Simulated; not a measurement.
Records of electronic-structure calculations.

**How settings change the result for generalised stacking fault on (111) (glide set) of a Ge-Si solid solution (72 atoms)**

The cell holds 72 atoms: 51 Ge and 21 Si. Cell: a = 6.849 Å, b = 11.862 Å, c = 19.704 Å, α = 90.0°, β = 83.3°, γ = 90.0°. It derives from Ge and Si. diamond-structure Ge (a = 5.5919 A), cell with z along [111], 1 x 3 x 2 periods; the third cell vector is tilted by 0.333 of 1/2[11-2] and lengthened by 0.2 A, so the cell holds one fault (glide set); displaced by a Gaussian of 0.01 A; 21 of 72 Ge sites given to Si at random (lattice constant by Vegard's rule between Ge and Si). The structure's axis is c.

```
method                                           : Kohn-Sham DFT, PBE, PAW (set soft_2), plane waves (and 3 further levels or steps)
program                                          : unnamed code
settings of one run                              : cutoff 420 eV, 2×1×1 k-mesh, Gaussian occupations, smearing width 0.025 eV, threads 4, repeats 1×1×1, PAW set soft 2
cost                                             : 8 runs, 17 min in all on 4 threads of Arm Neoverse V1, shared host (the runs of this entry)
notes                                            : At 72 atoms the run with support functions medium takes roughly 1.7 times the time of plane waves (whose run also made extra analyses, so the like-for-like ratio is larger), in 14 SCF cycles against 13. The geometry was built by rule, was displaced at random and isn’t relaxed at this level: its force components are 0.47 eV/Å r.m.s. The host structure and its lattice constant were typed by rule, without a check against the phase diagram.
free energy per atom                             : -3227.6079 eV/atom
density                                          : 4.485 g/cm³
pressure                                         : 2.159 GPa
r.m.s. force component                           : 0.467 eV/Å
spacing of highest filled and lowest empty level : 0.2033 eV
wall time of the 7 DFT runs                      : 17 min
```

No finished run tests a higher cutoff or a denser k-mesh on its own, so convergence there is open. Of the numerical variants, support functions medium (0.039 %) and cutoff 300 eV (0.93 %) stay within 1 % of the reference; cutoff 200 eV (27 %) and Γ point alone (40 %) lie over 1 %. Among the changes of functional, dispersion, potentials or spin set against this reference, r2SCAN+rVV10 (500 eV) moves the forces most, by 32 meV/Å r.m.s. (6.8 %).

[Logs are printed without paths, hosts, clocks, repeated set-up lines and the standing remarks that a program may print on its own settings, such as how far it seeks lower states.]

[Hosts, paths, dates, database ids (printed as entryN), source tags and the programs' standing remarks are cut or masked in the printed files.]
